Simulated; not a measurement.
# How the conductance of HfB2/SiC/NbC changes with thickness, part 5 of 6

How fast does the current through HfB2/SiC/NbC fall with each added layer? The lower electrode is HfB2 AlB2(0001), the upper one NbC rock salt(111); the barrier is SiC wurtzite(0001) (whole bilayers). In the first transport cell, after relaxation, the nearest pair of electrode and barrier is B–Si at 2.99 Å, along the normal, too long for a bond, at the lower face and C–C at 2.39 Å, along the normal, at the upper one. A gap without bonds adds to the barrier. All share a net of side 3.15 Å, which strains the lower electrode by +0.0 %, the upper one by -1.0 % and the barrier by +1.9 %, against typed lattice constants near PBE's. The first steps treat the bulk electrodes alone.

PBE DFT, plane waves, PAW files (the session's first sound run).

So far, transmission at the Fermi level (a spin, zone mean): step 5 (transmission over a wide range of energy) 0.0640; step 6 (conductance, atomic planes in the barrier 4, gap between the electrodes 7.38 Å) 0.148; step 7 (conductance, 46 atoms) 0.0555. Also channels of the lower lead: step 5 0.340; step 7 0.334.

**8. Conductance, atomic planes in the barrier 12, gap between the electrodes 17.43 Å**

Level of this step: PBE DFT, plane waves, PAW files; ballistic transmission by layer matching between semi-infinite leads.

System of this step: HfB2/SiC/NbC. The cell holds 50 atoms: 16 B, 7 Hf, 14 C, 6 Si and 7 Nb. Cell: a = 3.150 Å, b = 3.150 Å, c = 73.795 Å, α = 90.0°, β = 90.0°, γ = 120.0°. Regions: left electrode, 23 atoms (16 B and 7 Hf); barrier, 12 atoms (6 C and 6 Si); right electrode, 15 atoms (8 C and 7 Nb). Vacuum lies along c.

Barrier layers are added or taken out in the middle, and the relaxed faces stay.

The input, input.yaml:

```yaml
crystal:
  lattice:
    - [3.15, 0.0, 0.0]
    - [-1.575, 2.7279800219, 0.0]
    - [0.0, 0.0, 73.7949046967]
  atoms:
    - { symbol: B, position: [0.33333333, 0.66666667, 0.0948574977] }
    - { symbol: B, position: [0.66666667, 0.33333333, 0.0948574977] }
    - { symbol: Hf, position: [0.0, 0.0, 0.1184721404] }
    - { symbol: B, position: [0.33333333, 0.66666667, 0.1420867831] }
    - { symbol: B, position: [0.66666667, 0.33333333, 0.1420867831] }
    - { symbol: Hf, position: [0.0, 0.0, 0.1657014259] }
    - { symbol: B, position: [0.33333333, 0.66666667, 0.1893160686] }
    - { symbol: B, position: [0.66666667, 0.33333333, 0.1893160686] }
    - { symbol: Hf, position: [0.0, 0.0, 0.2129307113] }
    - { symbol: B, position: [0.33333333, 0.66666667, 0.236545354] }
    - { symbol: B, position: [0.66666667, 0.33333333, 0.236545354] }
    - { symbol: Hf, position: [0.0, 0.0, 0.2601599968] }
    - { symbol: B, position: [0.33333333, 0.66666667, 0.2837746395] }
    - { symbol: B, position: [0.66666667, 0.33333333, 0.2837746395] }
    - { symbol: Hf, position: [0.0, 0.0, 0.3073892822] }
    - { symbol: B, position: [0.33333333, 0.66666667, 0.331003925] }
    - { symbol: B, position: [0.66666667, 0.33333333, 0.331003925] }
    - { symbol: Hf, position: [0.0, 0.0, 0.3546185677] }
    - { symbol: B, position: [0.33333333, 0.66666667, 0.3782332104] }
    - { symbol: B, position: [0.66666667, 0.33333333, 0.3782332104] }
    - { symbol: Hf, position: [0.0, 0.0, 0.4018478532] }
    - { symbol: B, position: [0.33333333, 0.66666667, 0.4242087926] }
    - { symbol: B, position: [0.66666667, 0.33333333, 0.4242042116] }
    - { symbol: C, position: [0.0, 0.0, 0.4600735746] }
    - { symbol: Si, position: [0.33333333, 0.66666667, 0.46476525] }
    - { symbol: C, position: [0.33333333, 0.66666667, 0.4918764695] }
    - { symbol: Si, position: [0.0, 0.0, 0.4994583851] }
    - { symbol: C, position: [0.0, 0.0, 0.5257300572] }
    - { symbol: Si, position: [0.33333333, 0.66666667, 0.533647361] }
    - { symbol: C, position: [0.33333333, 0.66666667, 0.5599349832] }
    - { symbol: Si, position: [0.0, 0.0, 0.5675168987] }
    - { symbol: C, position: [0.0, 0.0, 0.5937885709] }
    - { symbol: Si, position: [0.33333333, 0.66666667, 0.6017058746] }
    - { symbol: C, position: [0.33333333, 0.66666667, 0.6279934968] }
    - { symbol: Si, position: [0.0, 0.0, 0.6376029861] }
    - { symbol: C, position: [0.33333333, 0.66666667, 0.6603915946] }
    - { symbol: Nb, position: [0.66666667, 0.33333333, 0.6759839119] }
    - { symbol: C, position: [0.0, 0.0, 0.6936114957] }
    - { symbol: Nb, position: [0.33333333, 0.66666667, 0.7112390796] }
    - { symbol: C, position: [0.66666667, 0.33333333, 0.7288666635] }
    - { symbol: Nb, position: [0.0, 0.0, 0.7464942474] }
    - { symbol: C, position: [0.33333333, 0.66666667, 0.7641218313] }
    - { symbol: Nb, position: [0.66666667, 0.33333333, 0.7817494152] }
    - { symbol: C, position: [0.0, 0.0, 0.799376999] }
    - { symbol: Nb, position: [0.33333333, 0.66666667, 0.8170045829] }
    - { symbol: C, position: [0.66666667, 0.33333333, 0.8346321668] }
    - { symbol: Nb, position: [0.0, 0.0, 0.8522597507] }
    - { symbol: C, position: [0.33333333, 0.66666667, 0.8698873346] }
    - { symbol: Nb, position: [0.66666667, 0.33333333, 0.8875149185] }
    - { symbol: C, position: [0.0, 0.0, 0.9051425023] }
kpoints:
  mp_grid: { grid: [12, 12, 1] }
scf:
  occupations: { method: fermi_dirac, width: 0.1 }
  max_iter: 150
hamiltonian:
  xc: pbe
output:
  transmission:
    kmesh: [30, 30]
    e_range: [-0.26, 0.27]
    de: 0.0375
    leads: [[9, 12], [42, 44]]
```

Command:

```bash
> dft run input.yaml --threads 4 --pin off --max-ram 10240MiB --backend cpu --events-out ev --progress --plain --runs-dir out
```

Numbers of over 12 decimals in the logs are rounded to 6 here.

The program printed:

```text
[...]
Crystal: 50 atoms, lattice volume = 634.130 Å³
Basis set: ecut = 420 eV, 12283 PW (Γ)
Bands: 251, of which v1, the nominal top of the filled ones, is band 201 counted from 1 (200 counted from 0)
Symmetry: 6 space group operations
[...]
k-points: 19 of 144 (time reversal used)
[...]
channels       : 3.344444e-1 a spin
[...]
slowest decay  : 0.0274 /Å at (0.4333, 0.1333)
[...]
filled         : 0.5 meV under the level at which it is neutral
    channels       : 1.233333e0 a spin
[...]
slowest decay  : 0.2030 /Å at (0.3333, 0.3000)
  junction   : crystal 0 to crystal 1, 21.11 to 57.57 Å
    transmission   : 1.179380e-2 a spin
[...]
resistance     : 1.2502e-1 Ω µm² beyond half of each lead's own
[key lines of the parts left out:]
SCF converged after 12 iterations
Free energy (F): -151757.729133 eV
Fermi energy:    12.353926 eV
```

The job ended after 6.9 min (4 threads of Intel Xeon at 2.50GHz (Skylake/Cascade Lake), shared host; peak memory 4.5 GiB).

One spin. Table of transmission, zone mean by energy, zero at the Fermi level:

```csv
energy (eV),"transmission, zone mean"
-0.260,0.00263
-0.223,0.00309
-0.185,0.00788
-0.147,0.00541
-0.110,0.00569
-0.072,0.00863
-0.035,0.00636
0.003,0.0118
0.040,0.00731
0.077,0.0138
0.115,0.00718
0.152,0.00540
0.190,0.00513
0.228,0.00421
0.265,0.00384
```

G = 7.9e12 S/m² (1/G = 0.127 Ω µm²), 0.17 times the step before of this kind. The largest error estimate is 72 %, from the leads' potential steps. In the worse lead the potential repeats within 60 meV, which the program flags as too much for a lead, so G carries that doubt.

**9. Comparing the runs**

Times are for 4 threads of Intel Xeon at 2.50GHz (Skylake/Cascade Lake), shared host. The runs compared:

```csv
no.,gap between the electrodes (Å),junction conductance (S/m²),resistance-area product beyond the leads (Ω um²),time,memory (GiB)
1,7.38,1.22e14,0.005930,5 min,3.6
2,12.41,4.64e13,0.01933,5.8 min,4.0
3,17.43,7.86e12,0.1250,6.9 min,4.5
```

The runs together. The transmission, zone mean by energy, zero at the Fermi level:

```csv
energy (eV),7.38,12.41,17.43
-0.260,0.0688,0.0169,0.00263
-0.223,0.0712,0.0201,0.00309
-0.185,0.0750,0.0276,0.00788
-0.147,0.0762,0.0337,0.00541
-0.110,0.0939,0.0358,0.00569
-0.072,0.114,0.0501,0.00863
-0.035,0.130,0.0452,0.00636
0.003,0.148,0.0555,0.0118
0.040,0.139,0.0516,0.00731
0.077,0.127,0.0618,0.0138
0.115,0.116,0.0521,0.00718
0.152,0.114,0.0363,0.00540
0.190,0.131,0.0334,0.00513
0.228,0.134,0.0301,0.00421
0.265,0.130,0.0288,0.00384
```

**10. Decay with thickness**

This step: Fit of the logarithm of the conductance against the barrier's thickness, from PBE DFT, plane waves, PAW files.

No new run: the logarithm is fitted against the thickness.

This step gave:

| Quantity | Value |
| --- | --- |
| decay constant of the conductance | 0.27 Å⁻¹ |
| r.m.s. misfit of ln G | 0.19 |

From the end points alone, β = ln(1.22e+14 / 7.86e+12) / 10.05 Å = 2.75 / 10.05 Å = 0.27 Å⁻¹. One end point carries an error estimate of 72 %; a factor of 1.7 on it would move β by 0.05 Å⁻¹.

**11. A repeat with changed settings, 46 atoms**

This step: PBE DFT, plane waves, PAW files; ballistic transmission by layer matching between semi-infinite leads; changed: output.transmission.kmesh = [6, 6], output.transmission.e_range = [-5, 2], output.transmission.de = 0.05.

System of this step: HfB2/SiC/NbC. The cell holds 46 atoms: 16 B, 7 Hf, 12 C, 4 Si and 7 Nb. Cell: a = 3.150 Å, b = 3.150 Å, c = 68.773 Å, α = 90.0°, β = 90.0°, γ = 120.0°. Regions: left electrode, 23 atoms (16 B and 7 Hf); barrier, 8 atoms (4 C and 4 Si); right electrode, 15 atoms (8 C and 7 Nb). Vacuum lies along c.

This run repeats an earlier one, its twin (the spectrum run, 8 atomic planes between the electrodes), with three settings changed (output.transmission.kmesh, output.transmission.e_range, output.transmission.de; files written aside). It is meant to test whether the mesh across the current is converged and what the energy window and step decide. Where the input is shown as a difference, that is against the step before, not the twin.

The input, input.yaml:

```yaml
crystal:
  lattice:
    - [3.15, 0.0, 0.0]
    - [-1.575, 2.7279800219, 0.0]
    - [0.0, 0.0, 68.7725331695]
  atoms:
    - { symbol: B, position: [0.33333333, 0.66666667, 0.1017848213] }
    - { symbol: B, position: [0.66666667, 0.33333333, 0.1017848213] }
    - { symbol: Hf, position: [0.0, 0.0, 0.1271240117] }
    - { symbol: B, position: [0.33333333, 0.66666667, 0.152463202] }
    - { symbol: B, position: [0.66666667, 0.33333333, 0.152463202] }
    - { symbol: Hf, position: [0.0, 0.0, 0.1778023924] }
    - { symbol: B, position: [0.33333333, 0.66666667, 0.2031415828] }
    - { symbol: B, position: [0.66666667, 0.33333333, 0.2031415828] }
    - { symbol: Hf, position: [0.0, 0.0, 0.2284807731] }
    - { symbol: B, position: [0.33333333, 0.66666667, 0.2538199635] }
    - { symbol: B, position: [0.66666667, 0.33333333, 0.2538199635] }
    - { symbol: Hf, position: [0.0, 0.0, 0.2791591539] }
    - { symbol: B, position: [0.33333333, 0.66666667, 0.3044983442] }
    - { symbol: B, position: [0.66666667, 0.33333333, 0.3044983442] }
    - { symbol: Hf, position: [0.0, 0.0, 0.3298375346] }
    - { symbol: B, position: [0.33333333, 0.66666667, 0.3551767249] }
    - { symbol: B, position: [0.66666667, 0.33333333, 0.3551767249] }
    - { symbol: Hf, position: [0.0, 0.0, 0.3805159153] }
    - { symbol: B, position: [0.33333333, 0.66666667, 0.4058551057] }
    - { symbol: B, position: [0.66666667, 0.33333333, 0.4058551057] }
    - { symbol: Hf, position: [0.0, 0.0, 0.431194296] }
    - { symbol: B, position: [0.33333333, 0.66666667, 0.4551882268] }
    - { symbol: B, position: [0.66666667, 0.33333333, 0.4551833111] }
    - { symbol: C, position: [0.0, 0.0, 0.4936721686] }
    - { symbol: Si, position: [0.33333333, 0.66666667, 0.4987064711] }
    - { symbol: C, position: [0.33333333, 0.66666667, 0.5277975889] }
    - { symbol: Si, position: [0.0, 0.0, 0.5359332022] }
    - { symbol: C, position: [0.0, 0.0, 0.5641234615] }
    - { symbol: Si, position: [0.33333333, 0.66666667, 0.572618956] }
    - { symbol: C, position: [0.33333333, 0.66666667, 0.6008263302] }
    - { symbol: Si, position: [0.0, 0.0, 0.6111375883] }
    - { symbol: C, position: [0.33333333, 0.66666667, 0.6355904203] }
    - { symbol: Nb, position: [0.66666667, 0.33333333, 0.6523214248] }
    - { symbol: C, position: [0.0, 0.0, 0.6712363289] }
    - { symbol: Nb, position: [0.33333333, 0.66666667, 0.6901512331] }
    - { symbol: C, position: [0.66666667, 0.33333333, 0.7090661372] }
    - { symbol: Nb, position: [0.0, 0.0, 0.7279810414] }
    - { symbol: C, position: [0.33333333, 0.66666667, 0.7468959455] }
    - { symbol: Nb, position: [0.66666667, 0.33333333, 0.7658108497] }
    - { symbol: C, position: [0.0, 0.0, 0.7847257538] }
    - { symbol: Nb, position: [0.33333333, 0.66666667, 0.803640658] }
    - { symbol: C, position: [0.66666667, 0.33333333, 0.8225555621] }
    - { symbol: Nb, position: [0.0, 0.0, 0.8414704663] }
    - { symbol: C, position: [0.33333333, 0.66666667, 0.8603853704] }
    - { symbol: Nb, position: [0.66666667, 0.33333333, 0.8793002745] }
    - { symbol: C, position: [0.0, 0.0, 0.8982151787] }
kpoints:
  mp_grid: { grid: [12, 12, 1] }
scf:
  occupations: { method: fermi_dirac, width: 0.1 }
  max_iter: 150
hamiltonian:
  xc: pbe
output:
  transmission:
    kmesh: [6, 6]
    e_range: [-5, 2]
    de: 0.05
    leads: [[9, 12], [38, 40]]
  dos: { projected: true, e_range: [-6, 5], de: 0.05 }
  write_potential: true
  write_density: true
  volumetric_format: npy
```

The program printed:

```text
[...]
Crystal: 46 atoms, lattice volume = 590.972 Å³
Basis set: ecut = 420 eV, 11437 PW (Γ)
Bands: 239, of which v1, the nominal top of the filled ones, is band 193 counted from 1 (192 counted from 0)
Symmetry: 6 space group operations
[...]
k-points: 19 of 144 (time reversal used)
[...]
SCF iter   1: F=—  HF=-149983.742159 eV  |F-HF|=—  |Δ(HF+E_count)|=         —  Δρ=9.27e-3  dr2=2.70e1  ethr=1.77e-3  ⟨swp⟩=7.2  Hψ=21028  notcnv=0  defer=162
[...]
SCF iter  12: F=-149983.519500 eV  HF=-149983.519500 eV  |F-HF|=1.43e-8  |Δ(HF+E_count)|=  1.16e-10  Δρ=1.07e-6  dr2=2.23e-8  ethr=2.60e-11  ⟨swp⟩=15.9  Hψ=17055  notcnv=0
SCF 1 converged in 12 iterations: F = -149983.519500 eV  dr2 = 2.23e-8
[...]
transmission: 46 of 434 steps passed
transmission: 88 of 434 steps passed
[...]
transmission: 434 of 434 steps passed
[...]
SCF converged after 12 iterations
Free energy (F): -149983.519500 eV
[...]
Internal energy: -149983.097198 eV  (E = F + TS)
E sigma→0 (E₀):  -149983.308349 eV
Entropy (-TS):   -0.422301 eV (-9.180 meV/atom)
Fermi energy:    12.539664 eV
[...]
--- Band table (eV; the first three rows and the last of 19) ---
  k-point 0: bands = [... 189 lower, 12.6498, 12.6498, 12.7030, 12.8078, 12.8078, 12.8504, 13.0130, 13.0130, ... 42 higher]
  k-point 1: bands = [... 189 lower, 12.6158, 12.7204, 12.7598, 12.9410, 12.9972, 13.0756, 13.0873, 13.1888, ... 42 higher]
  k-point 2: bands = [... 189 lower, 12.0046, 12.1724, 12.3733, 12.6140, 12.6865, 12.9938, 13.0119, 13.3328, ... 42 higher]
  k-point 18: bands = [... 189 lower, 12.6409, 12.6433, 12.9027, 12.9027, 13.3401, 13.4407, 13.4688, 13.5539, ... 42 higher]
--- Transmission ---
  basis      : 73 plane waves across, 62 finite elements along
  points     : 7, standing for a mesh of 6 x 6
[...]
channels       : 6.944444e-1 a spin
[...]
slowest decay  : 0.2147 /Å at (0.1667, 0.0000)
[...]
channels       : 1.166667e0 a spin
[...]
slowest decay  : 0.3422 /Å at (0.3333, 0.3333)
  junction   : crystal 0 to crystal 1, 21.11 to 52.55 Å
    transmission   : 1.609107e-1 a spin
[...]
```

The job ended after 5.9 min (4 threads; peak memory 4.8 GiB).

Residual by cycle:

cycle, log10 residual and a bar from the least value:
```
        1        1.4 ##############################
        2        0.9 ############################
        3       -0.8 #######################
        4       -2.3 ##################
        5       -2.7 ################
        6       -3.2 ###############
        7       -3.6 #############
        8       -4.2 ###########
        9       -5.0 #########
       10       -6.1 #####
       11       -6.8 ###
       12       -7.7
```

The run finished with changed settings (output.transmission.kmesh = [6, 6], output.transmission.e_range = [-5, 2] and output.transmission.de = 0.05); it serves as a test.

The transmission at the Fermi level, both spins, is 0.322 against 0.128 in the twin: a factor of 2.5.

The two runs compared:

```csv
quantity,this run,sound run,difference
"transmission at the Fermi level (a spin, zone mean)",0.16091,0.064007,0.0969
channels of the lower lead,0.69444,0.34028,0.354
channels of the upper lead,1.1667,1.25,-0.0833
```

The two runs differ clearly in the transmission at the Fermi level (a spin, zone mean): 0.161 against 0.0640.

(Continued in part 6 of 6.)

[Logs are printed without paths, hosts, clocks, repeated set-up lines and the standing remarks that a program may print on its own settings, such as how far it seeks lower states.]

[Hosts, paths, dates, database ids (printed as entryN), source tags and the programs' standing remarks are cut or masked in the printed files.]
